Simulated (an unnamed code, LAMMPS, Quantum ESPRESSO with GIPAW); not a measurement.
# P6Al4Li2O22: from melt to NMR spectrum

Which local units give which NMR lines? A small periodic model is made and every site computed. The system is an aluminophosphate glass of 34 atoms, P6Al4Li2O22.

### 1. Making the glass

A glass has no crystal structure to start from, so one is made by melting and cooling.

3 P2O5, 2 Al2O3 and 1 Li2O are placed at random in a cube, melted at 3000 K and cooled at 50 K/ps under a pair potential with partial charges, then annealed from 600 K and put through a short minimisation. The parameters are a working set for making starting structures, not a validated force field for this composition.

The input, glass.data:

```
glass

34 atoms
4 atom types

0 7.5944 xlo xhi
0 7.5944 ylo yhi
0 7.5944 zlo zhi

Masses

1 30.974 # P
2 26.982 # Al
3 6.940 # Li
4 15.999 # O

Atoms # charge

1 1 3.0000 1.3196 0.6083 4.1883
2 1 3.0000 2.8728 3.8541 2.3751
3 1 3.0000 0.7552 3.0148 5.3060
4 1 3.0000 1.8299 2.3874 7.5417
5 1 3.0000 3.5643 6.1299 2.5598
6 1 3.0000 4.2488 6.6925 5.4366
7 2 1.8000 2.1168 0.3023 1.4439
8 2 1.8000 5.8930 1.9537 6.0029
9 2 1.8000 4.1258 1.8701 4.6314
10 2 1.8000 1.8436 4.1717 3.9450
11 3 0.6000 0.7460 5.9791 4.0716
12 3 0.6000 0.0004 5.5473 1.8171
13 4 -1.2000 0.0860 7.0466 6.7565
14 4 -1.2000 4.9442 4.0732 7.2628
15 4 -1.2000 3.6875 1.0542 0.3319
16 4 -1.2000 5.8853 1.7001 1.0743
17 4 -1.2000 6.9579 0.9445 3.2880
18 4 -1.2000 5.1221 5.1713 1.4398
19 4 -1.2000 6.4574 5.0597 6.0925
20 4 -1.2000 1.7007 4.6441 6.0529
21 4 -1.2000 5.4444 2.9102 2.6744
22 4 -1.2000 5.2215 3.7714 4.4497
23 4 -1.2000 3.6056 6.5363 7.4141
24 4 -1.2000 2.4918 6.7928 5.1974
[... 7 lines left out ...]
32 4 -1.2000 0.8329 4.6842 7.5863
33 4 -1.2000 5.5534 7.3438 0.4007
34 4 -1.2000 0.4073 3.0731 3.1302
```

The input, in.glass:

```
units metal
atom_style charge
boundary p p p
read_data glass.data
pair_style hybrid/overlay coul/dsf 0.25 8.0 pedone 5.5
pair_coeff * * coul/dsf
pair_coeff 1 1 pedone 0 1 1 20 # P-P
pair_coeff 1 2 pedone 0 1 1 20 # P-Al
pair_coeff 1 3 pedone 0 1 1 20 # P-Li
pair_coeff 1 4 pedone 0.831326 2.585833 1.80079 1 # P-O
pair_coeff 2 2 pedone 0 1 1 20 # Al-Al
pair_coeff 2 3 pedone 0 1 1 20 # Al-Li
pair_coeff 2 4 pedone 0.361581 1.900442 2.164818 0.9 # Al-O
pair_coeff 3 3 pedone 0 1 1 20 # Li-Li
pair_coeff 3 4 pedone 0.001114 3.429506 2.68136 1 # Li-O
pair_coeff 4 4 pedone 0.042395 1.379316 3.618701 22 # O-O
neigh_modify every 1 delay 0 check yes one 4000
minimize 1e-6 1e-6 300 3000
reset_timestep 0
timestep 0.001
velocity all create 3000 129 mom yes rot yes
thermo_style custom step temp pe press vol density
thermo 5000
fix 1 all nvt temp 3000 3000 0.1
run 20000
unfix 1
timestep 0.002
thermo 2250
dump 1 all custom 5400 quench.dump id type xs ys zs
dump_modify 1 sort id
fix 2 all nvt temp 3000 300 0.1
run 27000
unfix 2
undump 1
thermo 2500
fix 3 all npt temp 600 300 0.1 iso 1.0 1.0 1.0
run 15000
unfix 3
fix 4 all box/relax iso 0.0
minimize 1e-10 1e-8 2000 20000
write_dump all custom final.dump id type xs ys zs modify sort id
```

Started as:

```console
> lmp -in in.glass -log none -nocite
```

Numbers of over 12 decimals in the logs are rounded to 6 here.

The log of the run:

```text
LAMMPS
  orthogonal box = (0 0 0) to (7.5944 7.5944 7.5944)
  34 atoms
   Step          Temp          E_pair         E_mol          TotEng         Press
         0   0             -213.32514      0             -213.32514      323852.44
       120   0             -629.6332       0             -629.6332      -3979.4461
Minimization stats:
  Stopping criterion = linesearch alpha is zero
  Energy initial, next-to-last, final =
     -213.325144091945  -629.633198171462  -629.633198171462
   Step          Temp          PotEng         Press          Volume        Density
         0   3000          -629.6332       27226.584      438.00635      2.500743
      5000   2623.7364     -614.95858      63244.489      438.00635      2.500743
     10000   3297.1062     -615.42444      28768.937      438.00635      2.500743
     15000   3010.7639     -618.5183       25842.632      438.00635      2.500743
     20000   3145.1122     -615.18293     -33708.839      438.00635      2.500743
   Step          Temp          PotEng         Press          Volume        Density
     20000   3145.1122     -615.18293     -33708.839      438.00635      2.500743
     20250   3412.3264     -618.48357      18101.567      438.00635      2.500743
     22500   3084.0782     -617.51048      42252.849      438.00635      2.500743
     24750   2558.234      -619.82796     -8240.6884      438.00635      2.500743
     27000   1837.2008     -621.63405      46061.738      438.00635      2.500743
     29250   2097.1691     -620.78761     -79466.211      438.00635      2.500743
     31500   2029.0452     -623.30062     -10514.943      438.00635      2.500743
     33750   1559.9951     -624.9691      -10620.416      438.00635      2.500743
     36000   905.15831     -626.07149     -60579.288      438.00635      2.500743
     38250   1175.6212     -626.65689     -17758.072      438.00635      2.500743
     40500   885.7664      -628.70708     -31841.45       438.00635      2.500743
     42750   573.77927     -629.84105     -33124.116      438.00635      2.500743
     45000   693.14594     -630.52098     -16530.116      438.00635      2.500743
     47000   291.68216     -631.39592     -29996.161      438.00635      2.500743
   Step          Temp          PotEng         Press          Volume        Density
     47000   291.68216     -631.39592     -29996.161      438.00635      2.500743
     47500   550.57355     -629.41541     -17087.945      416.47657      2.630019
     50000   472.50359     -630.13432     -25360.356      424.52152      2.5801785
     52500   520.73691     -630.95213      20343.629      429.24946      2.5517593
     55000   378.0761      -630.83219      26995.206      413.69461      2.647705
     57500   411.02622     -630.73398     -16322.855      429.5814       2.5497875
     60000   369.50485     -631.53403      6913.1499      421.02276      2.6016201
     62000   204.13967     -631.69851     -470.16112      423.07108      2.5890243
WARNING: Energy due to 1 extra global DOFs will be included in minimizer energies
   Step          Temp          PotEng         Press          Volume        Density
     62000   204.13967     -631.69851     -470.16112      423.07108      2.5890243
     62076   204.13967     -632.55414      2273.3977      423.53655      2.5861789
Minimization stats:
  Stopping criterion = energy tolerance
  Energy initial, next-to-last, final =
     -631.698512080985  -632.554137411118  -632.554137454768
```

### 2. Relaxation by DFT

Shieldings move by ppm for hundredths of an ångström, so the atoms must first be relaxed by DFT. Cell and atoms are free.

This step: DFT, PBEsol, plane waves, PAW, scalar-relativistic, relaxation; PAW set soft_1 (unnamed code).

The input, input.yaml:

```yaml
crystal:
  lattice:
    - [7.5098333527, 0.0, 0.0]
    - [0.0, 7.5098333527, 0.0]
    - [0.0, 0.0, 7.5098333527]
  atoms:
    - { symbol: P, position: [0.219728, 0.968799, 0.726085] }
    - { symbol: P, position: [0.924044, 0.438064, 0.407751] }
    - { symbol: P, position: [0.583017, 0.57463, 0.602504] }
    - { symbol: P, position: [0.381158, 0.470619, 0.109928] }
    - { symbol: P, position: [0.947492, 0.78631, 0.21198] }
    - { symbol: P, position: [0.83243, 0.103723, 0.798092] }
    - { symbol: Al, position: [0.340883, 0.918255, 0.129502] }
    - { symbol: Al, position: [0.760741, 0.494746, 0.966256] }
    - { symbol: Al, position: [0.622334, 0.963182, 0.437223] }
    - { symbol: Al, position: [0.28806, 0.290142, 0.480612] }
    - { symbol: Li, position: [0.192458, 0.534029, 0.720902] }
    - { symbol: Li, position: [0.695796, 0.164693, 0.145313] }
    - { symbol: O, position: [0.195154, 0.78011, 0.667599] }
    - { symbol: O, position: [0.747604, 0.490203, 0.503617] }
    - { symbol: O, position: [0.579228, 0.423045, 0.103337] }
    - { symbol: O, position: [0.809148, 0.887631, 0.316827] }
    - { symbol: O, position: [0.304301, 0.088723, 0.586602] }
    - { symbol: O, position: [0.833581, 0.29789, 0.85856] }
    - { symbol: O, position: [0.632931, 0.587904, 0.795665] }
    - { symbol: O, position: [0.43341, 0.446003, 0.56728] }
    - { symbol: O, position: [0.062995, 0.370677, 0.53641] }
    - { symbol: O, position: [0.558448, 0.760127, 0.530778] }
    - { symbol: O, position: [0.767177, 0.993938, 0.950927] }
    - { symbol: O, position: [0.320543, 0.979324, 0.901537] }
    - { symbol: O, position: [0.377271, 0.671599, 0.149222] }
    - { symbol: O, position: [0.294973, 0.36142, 0.258569] }
    - { symbol: O, position: [0.286313, 0.435903, 0.937903] }
    - { symbol: O, position: [0.110639, 0.899814, 0.185364] }
    - { symbol: O, position: [0.025549, 0.040475, 0.755404] }
    - { symbol: O, position: [0.988557, 0.621697, 0.338642] }
    - { symbol: O, position: [0.720817, 0.084555, 0.62822] }
    - { symbol: O, position: [0.483197, 0.030265, 0.267517] }
    - { symbol: O, position: [0.884773, 0.667606, 0.058226] }
    - { symbol: O, position: [0.887531, 0.311979, 0.259354] }
  symmetry: { detect: false }
kpoints:
  mp_grid: { grid: [2, 2, 2] }
scf:
  occupations: { method: fermi_dirac, width: 0.05 }
hamiltonian:
  xc: pbesol
  pseudopotentials: { kind: paw, paw: { folder: soft_1 }, xc_functional: pbe }
output:
  forces: true
  stress: true
relax:
  f_tol: 0.04
  max_steps: 160
  escape_saddle: false
  cell: { stress_tol: 0.4, fix: [] }
```

Started as:

```console
> dft run input.yaml --threads 4 --pin off --max-ram 14336MiB --backend cpu --events-out ev --progress --plain --runs-dir out
```

The log of the run:

```text
Engine: dft, aarch64-unknown-linux-gnu
Pseudopotentials: kind: paw
Pseudopotential: P, paw, valence charge 5, recommended cutoff 420 eV (normal), soft_1/P.paw
Pseudopotential: Al, paw, valence charge 3, recommended cutoff 420 eV (normal), soft_1/Al.paw
Pseudopotential: Li, paw, valence charge 3, recommended cutoff 420 eV (normal), soft_1/Li.paw
Pseudopotential: O, paw, valence charge 6, recommended cutoff 420 eV (normal), soft_1/O.paw
Functional definition: PBEsol
  exchange = pbesol_x
  correlation = pbesol_c
Crystal: 34 atoms, lattice volume = 423.537 Å³
Basis set: ecut = 420 eV, 8289 PW (Γ), exchange–correlation on 108×108×108 points (8 copies of the dense FFT grid, shifted against one another)
Bands: 124, of which v1, the nominal top of the filled ones, is band 90 counted from 1 (89 counted from 0)
Symmetry: 1 space group operations
k-points: 8
Non-local potential: P, projectors of the file, l = 0: 2, l = 1: 2, l = 2: 1
Non-local potential: Al, projectors of the file, l = 0: 2, l = 1: 2, l = 2: 1
Non-local potential: Li, projectors of the file, l = 0: 3, l = 1: 2, l = 2: 1
Non-local potential: O, projectors of the file, l = 0: 2, l = 1: 2, l = 2: 1
PAW form: soft (Blöchl's): semilocal exchange-correlation on the pseudo side does not see the compensation charge
PAW frozen core: P, regenerated for the run's functional, and the local potential with it (the file was generated under x = pbe(κ = 0.804, μ = 0.219515), c = pbe(β = 0.066725))
PAW frozen core: Al, regenerated for the run's functional, and the local potential with it (the file was generated under x = pbe(κ = 0.804, μ = 0.219515), c = pbe(β = 0.066725))
PAW frozen core: O, regenerated for the run's functional, and the local potential with it (the file was generated under x = pbe(κ = 0.804, μ = 0.219515), c = pbe(β = 0.066725))
PAW one-centre angular grid: P, 110 points (default); XC on 64 Gauss nodes
PAW one-centre angular grid: Al, 110 points (default); XC on 64 Gauss nodes
PAW one-centre angular grid: Li, 110 points (default); XC on 64 Gauss nodes
PAW one-centre angular grid: O, 110 points (default); XC on 64 Gauss nodes
Initial density: superposition of atomic densities (chi_scale 0.1, normalization cell, long waves kept (reshape's long-wave potential 0.11 eV rms))
Initial wavefunctions: pseudopotential atomic-orbital guess
Functional: x = pbesol(κ = 0.804, μ = 0.123457), c = pbesol(β = 0.046)
SCF iter   1: F=—  HF=-19326.807420 eV  |F-HF|=—  |Δ(HF+E_count)|=         —  Δρ=1.22e-1  dr2=6.05e1  ethr=3.10e-3  ⟨swp⟩=6.6  Hψ=5059  notcnv=0  defer=119
preconditioner: auto → Resta (q_TF=auto, 2.366 Å⁻¹)  ε∞=2.8  [insulator: Δε(μ)=5.957 eV  Ē_g=17.612 eV  σ=0.050 eV  W_gap=1.00  n_scr=80 (ndim 8)  ℏωp=23.9 eV  f_vac=0.035  D(μ)=0.00/eV (n_scr^D=0)  ε∞_Penn≈2.8]
SCF iter   2: F=—  HF=-19310.193072 eV  |F-HF|=—  |Δ(HF+E_count)|=    1.66e1  Δρ=4.32e-2  dr2=4.16e0  ethr=3.10e-3  ⟨swp⟩=5.0  Hψ=2461  notcnv=0  defer=232
SCF iter   3: F=—  HF=-19309.388643 eV  |F-HF|=—  |Δ(HF+E_count)|=   8.04e-1  Δρ=2.05e-2  dr2=1.34e0  ethr=2.31e-3  ⟨swp⟩=2.0  Hψ=1184  notcnv=0  defer=232
SCF iter   4: F=—  HF=-19309.201413 eV  |F-HF|=—  |Δ(HF+E_count)|=   1.87e-1  Δρ=6.69e-3  dr2=1.41e-1  ethr=7.42e-4  ⟨swp⟩=5.0  Hψ=1733  notcnv=0  defer=232
SCF iter   5: F=—  HF=-19309.180583 eV  |F-HF|=—  |Δ(HF+E_count)|=   2.08e-2  Δρ=1.80e-3  dr2=1.15e-2  ethr=7.85e-5  ⟨swp⟩=2.2  Hψ=1747  notcnv=0  defer=232
SCF iter   6: F=—  HF=-19309.192405 eV  |F-HF|=—  |Δ(HF+E_count)|=   1.18e-2  Δρ=8.20e-4  dr2=2.44e-3  ethr=6.39e-6  ⟨swp⟩=2.9  Hψ=1560  notcnv=0  defer=232
SCF iter   7: F=—  HF=-19309.192868 eV  |F-HF|=—  |Δ(HF+E_count)|=   4.62e-4  Δρ=2.40e-4  dr2=2.36e-4  ethr=1.36e-6  ⟨swp⟩=2.6  Hψ=1482  notcnv=0  defer=232
[...]
SCF converged after 5 iterations
Free energy (F): -19311.815762 eV
Harris-Foulkes:  -19311.815762 eV  (|F-HF|=2.44e-10)
Internal energy: -19311.815762 eV  (E = F + TS)
E sigma→0 (E₀):  -19311.815762 eV
Fermi energy:    6.074654 eV
--- Per-component energies (eV) ---
  E_band       = -863.676870
  E_kinetic    = 4355.995102
  E_local      = -10793.916217  (includes V_loc(G=0)·N_el)
  E_nonlocal   = 1338.876004
  E_hartree    = 3913.601895
  E_xc         = -2174.376686
  E_vxc        = -2526.292624  (∫ρ·V_xc dr)
  E_paw        = -8599.435233  (= ΣΔE_a)
  E_vpaw       = -1065.559090  (= ΣTr[D̂ρ^β])
  E_aug_tail   = 0.017864  (compensation charges beyond the density's cutoff)
  E_ewald      = -7353.707958
  E_core_change = 1.129467  (= ΣΔE_core)
  E_smearing   = -0.000000  (= −TS)
  E_closure    = 0.000000  (closes the sum)
  Σ components = -19311.815762   (vs F -19311.815762, Δ=0.00e0)
--- Forces (eV/Å), atoms counted from 1 ---
  atom   1  P     -0.01229765     0.00838362     0.02354907
  atom   2  P      0.01675879     0.00758169     0.00293576
  atom   3  P     -0.00861360    -0.02216410    -0.01276098
  atom   4  P      0.02580492     0.02720701    -0.01099935
  atom   5  P     -0.02387769     0.00260564     0.02231963
  atom   6  P      0.00147731     0.01825431    -0.02209802
  atom   7  Al     0.00362431    -0.00444554     0.00790101
  atom   8  Al    -0.02620226     0.00009382     0.01125156
  atom   9  Al     0.01365203     0.00272599    -0.00270199
  atom  10  Al    -0.00290893     0.00920002     0.00321549
  atom  11  Li    -0.01039846    -0.01076387     0.00204062
  atom  12  Li     0.00269654     0.01034640    -0.00131314
  atom  13  O     -0.00875164     0.00620332    -0.00569454
  atom  14  O     -0.02138708     0.00591490    -0.01996100
[...]
atom  30  O     -0.00202179    -0.00446175    -0.00058471
  atom  31  O      0.01022991    -0.01044453     0.02091240
  atom  32  O     -0.01301244    -0.00132070     0.02522250
  atom  33  O     -0.00193786     0.00459398    -0.00962109
  atom  34  O     -0.00714009    -0.00473102     0.00942933
  max |Σ_I F_I| component: 1.26e-5 eV/Å
--- Stress (GPa, compression-positive) ---
       -0.217210      -0.005795      -0.062287
       -0.005805      -0.208109      -0.206816
       -0.062294      -0.206828       0.144786
  P = ⅓ Tr σ = -0.0935 GPa (-0.935 kbar)
--- Relaxed structure (40 steps of the walk, 36 accepted, 1 SCFs on fresh bases) ---
  F+E_penalty+E_count = -19311.81576151 eV   max|allowed force component| = 3.213e-2 eV/Å   (the final SCF, on the basis selected at the relaxed cell)
  cell:  # Å, volume = 396.5836 Å³
    - [7.302689, -0.034462, -0.100222]
    - [-0.034462, 7.087312, -0.366373]
    - [-0.100222, -0.366373, 7.683038]
  atoms:
    - { symbol: P, position: [0.231438, 0.955794, 0.740210] }
    - { symbol: P, position: [0.952606, 0.452102, 0.407262] }
    - { symbol: P, position: [0.604801, 0.558629, 0.597744] }
    - { symbol: P, position: [0.359499, 0.461661, 0.082942] }
    - { symbol: P, position: [0.933594, 0.797383, 0.230519] }
    - { symbol: P, position: [0.844868, 0.119020, 0.800460] }
    - { symbol: Al, position: [0.319659, 0.912511, 0.127206] }
    - { symbol: Al, position: [0.728155, 0.503505, 0.959172] }
    - { symbol: Al, position: [0.582461, 0.955247, 0.470403] }
    - { symbol: Al, position: [0.318371, 0.247556, 0.427694] }
    - { symbol: Li, position: [0.115963, 0.511560, 0.752600] }
    - { symbol: Li, position: [0.689367, 0.153857, 0.156070] }
    - { symbol: O, position: [0.191991, 0.750431, 0.698490] }
    - { symbol: O, position: [0.817763, 0.525946, 0.558961] }
    - { symbol: O, position: [0.562223, 0.387084, 0.069229] }
    - { symbol: O, position: [0.776181, 0.904167, 0.316579] }
    - { symbol: O, position: [0.341367, 0.050113, 0.596128] }
    - { symbol: O, position: [0.861717, 0.337340, 0.839997] }
    - { symbol: O, position: [0.609107, 0.614412, 0.793576] }
    - { symbol: O, position: [0.503309, 0.375779, 0.539960] }
    - { symbol: O, position: [0.105646, 0.361452, 0.511494] }
    - { symbol: O, position: [0.535916, 0.717349, 0.497268] }
    - { symbol: O, position: [0.788433, 1.023645, 0.954345] }
    - { symbol: O, position: [0.327427, 1.002061, 0.922071] }
    - { symbol: O, position: [0.386817, 0.679677, 0.133834] }
    - { symbol: O, position: [0.279095, 0.368119, 0.236393] }
[...]
- { symbol: O, position: [1.023825, 0.652978, 0.356854] }
    - { symbol: O, position: [0.724573, 0.072234, 0.635086] }
    - { symbol: O, position: [0.449313, 0.054512, 0.297038] }
    - { symbol: O, position: [0.876615, 0.674011, 0.064453] }
    - { symbol: O, position: [0.860648, 0.335698, 0.260571] }
```

Run time: 5.1 min. Hardware: 4 threads of Arm Neoverse V1, shared host; peak memory 1.4 GiB; 20 min of CPU time.

The steps of the relaxation (22 of 41):

```tsv
step	energy less that of the first step (eV)	largest force component (eV/Å)	pressure (GPa)	volume (Å³)
1	0.0000	2.9347	1.29	423.54
3	-1.8355	0.6090	0.32	413.51
5	-2.0984	0.5022	0.02	413.28
7	-2.2489	0.3271	-0.22	409.11
9	-2.3968	0.3782	0.10	401.25
11	-2.4836	0.4760	0.19	395.75
12	-2.4993	0.3463	-0.02	398.22
14	-2.5405	0.1495	0.09	397.74
16	-2.5544	0.0782	-0.01	397.93
18	-2.5645	0.1401	-0.08	397.93
20	-2.5678	0.0930	0.05	397.55
22	-2.5710	0.0613	-0.05	397.18
24	-2.5731	0.0324	-0.04	396.84
26	-2.5734	0.3192	-0.20	392.97
28	-2.5903	0.1546	0.10	392.99
30	-2.5997	0.1216	-0.02	393.48
31	-2.5986	0.1161	-0.04	395.46
33	-2.5974	0.2621	0.18	395.91
35	-2.6123	0.0801	-0.06	396.85
37	-2.6229	0.0461	0.02	396.29
39	-2.6240	0.0452	-0.04	396.73
41*	-2.6220	0.0321	-0.09	396.58
```

Relaxation steps marked * repeat the geometry before them on a plane-wave basis chosen anew for their cell, so energy and pressure can jump there. Other such steps can lie between the rows shown. Relaxation steps 13, 26, 28, 33 were tried and not accepted.

```tsv
cell as run	before	after	change
a (Å)	7.510	7.303	-2.7 %
b (Å)	7.510	7.097	-5.5 %
c (Å)	7.510	7.692	+2.4 %
α (°)	90.00	95.69	+6.3 %
β (°)	90.00	91.52	+1.7 %
γ (°)	90.00	90.51	+0.6 %
volume (Å³/atom)	12.46	11.66	-6.4 %
```

The atoms that moved most (Å, as changes of fractional coordinates times the final cell):

```tsv
atom	dx	dy	dz	length
O20	0.516	-0.490	-0.191	0.737
O14	0.506	0.231	0.405	0.688
Li11	-0.561	-0.168	0.259	0.641
Al10	0.228	-0.283	-0.394	0.536
O22	-0.160	-0.290	-0.240	0.409
Al9	-0.294	-0.067	0.262	0.400
O17	0.271	-0.278	0.084	0.397
O18	0.206	0.285	-0.160	0.387
```

The relaxed structure:

```
P Al Li O
1.0
     7.30269   -0.03446   -0.10022
    -0.03446    7.08731   -0.36637
    -0.10022   -0.36637    7.68304
P Al Li O
6 4 2 22
Direct
  0.23144 0.95579 0.74021
  0.95261 0.45210 0.40726
  0.60480 0.55863 0.59774
  0.35950 0.46166 0.08294
  0.93359 0.79738 0.23052
  0.84487 0.11902 0.80046
  0.31966 0.91251 0.12721
  0.72815 0.50351 0.95917
  0.58246 0.95525 0.47040
  0.31837 0.24756 0.42769
  0.11596 0.51156 0.75260
  0.68937 0.15386 0.15607
  0.19199 0.75043 0.69849
  0.81776 0.52595 0.55896
  0.56222 0.38708 0.06923
  0.77618 0.90417 0.31658
  0.34137 0.05011 0.59613
  0.86172 0.33734 0.84000
  0.60911 0.61441 0.79358
  0.50331 0.37578 0.53996
  0.10565 0.36145 0.51149
  0.53592 0.71735 0.49727
  0.78843 0.02364 0.95435
  0.32743 0.00206 0.92207
  0.38682 0.67968 0.13383
  0.27909 0.36812 0.23639
  0.25036 0.41862 0.91817
  0.09230 0.93156 0.20380
  0.04688 0.07207 0.73712
  0.02383 0.65298 0.35685
  0.72457 0.07223 0.63509
  0.44931 0.05451 0.29704
  0.87662 0.67401 0.06445
  0.86065 0.33570 0.26057
```

(Continued in part 2 of 3.)

[Banner, clock, file and message-heading lines were taken out of the pw.x and gipaw.x logs.]

[Logs are printed without paths, hosts, clocks, repeated set-up lines and the standing remarks that a program may print on its own settings, such as how far it seeks lower states.]

[Hosts, paths, dates, database ids (printed as entryN), source tags and the programs' standing remarks are cut or masked in the printed files.]

[Where a shifted k mesh is named, it is that of the shielding runs; field gradients and relaxations by the unnamed code can have run on the unshifted mesh.]

[This study's Quantum ESPRESSO runs used a patched development version (8.0dev).]
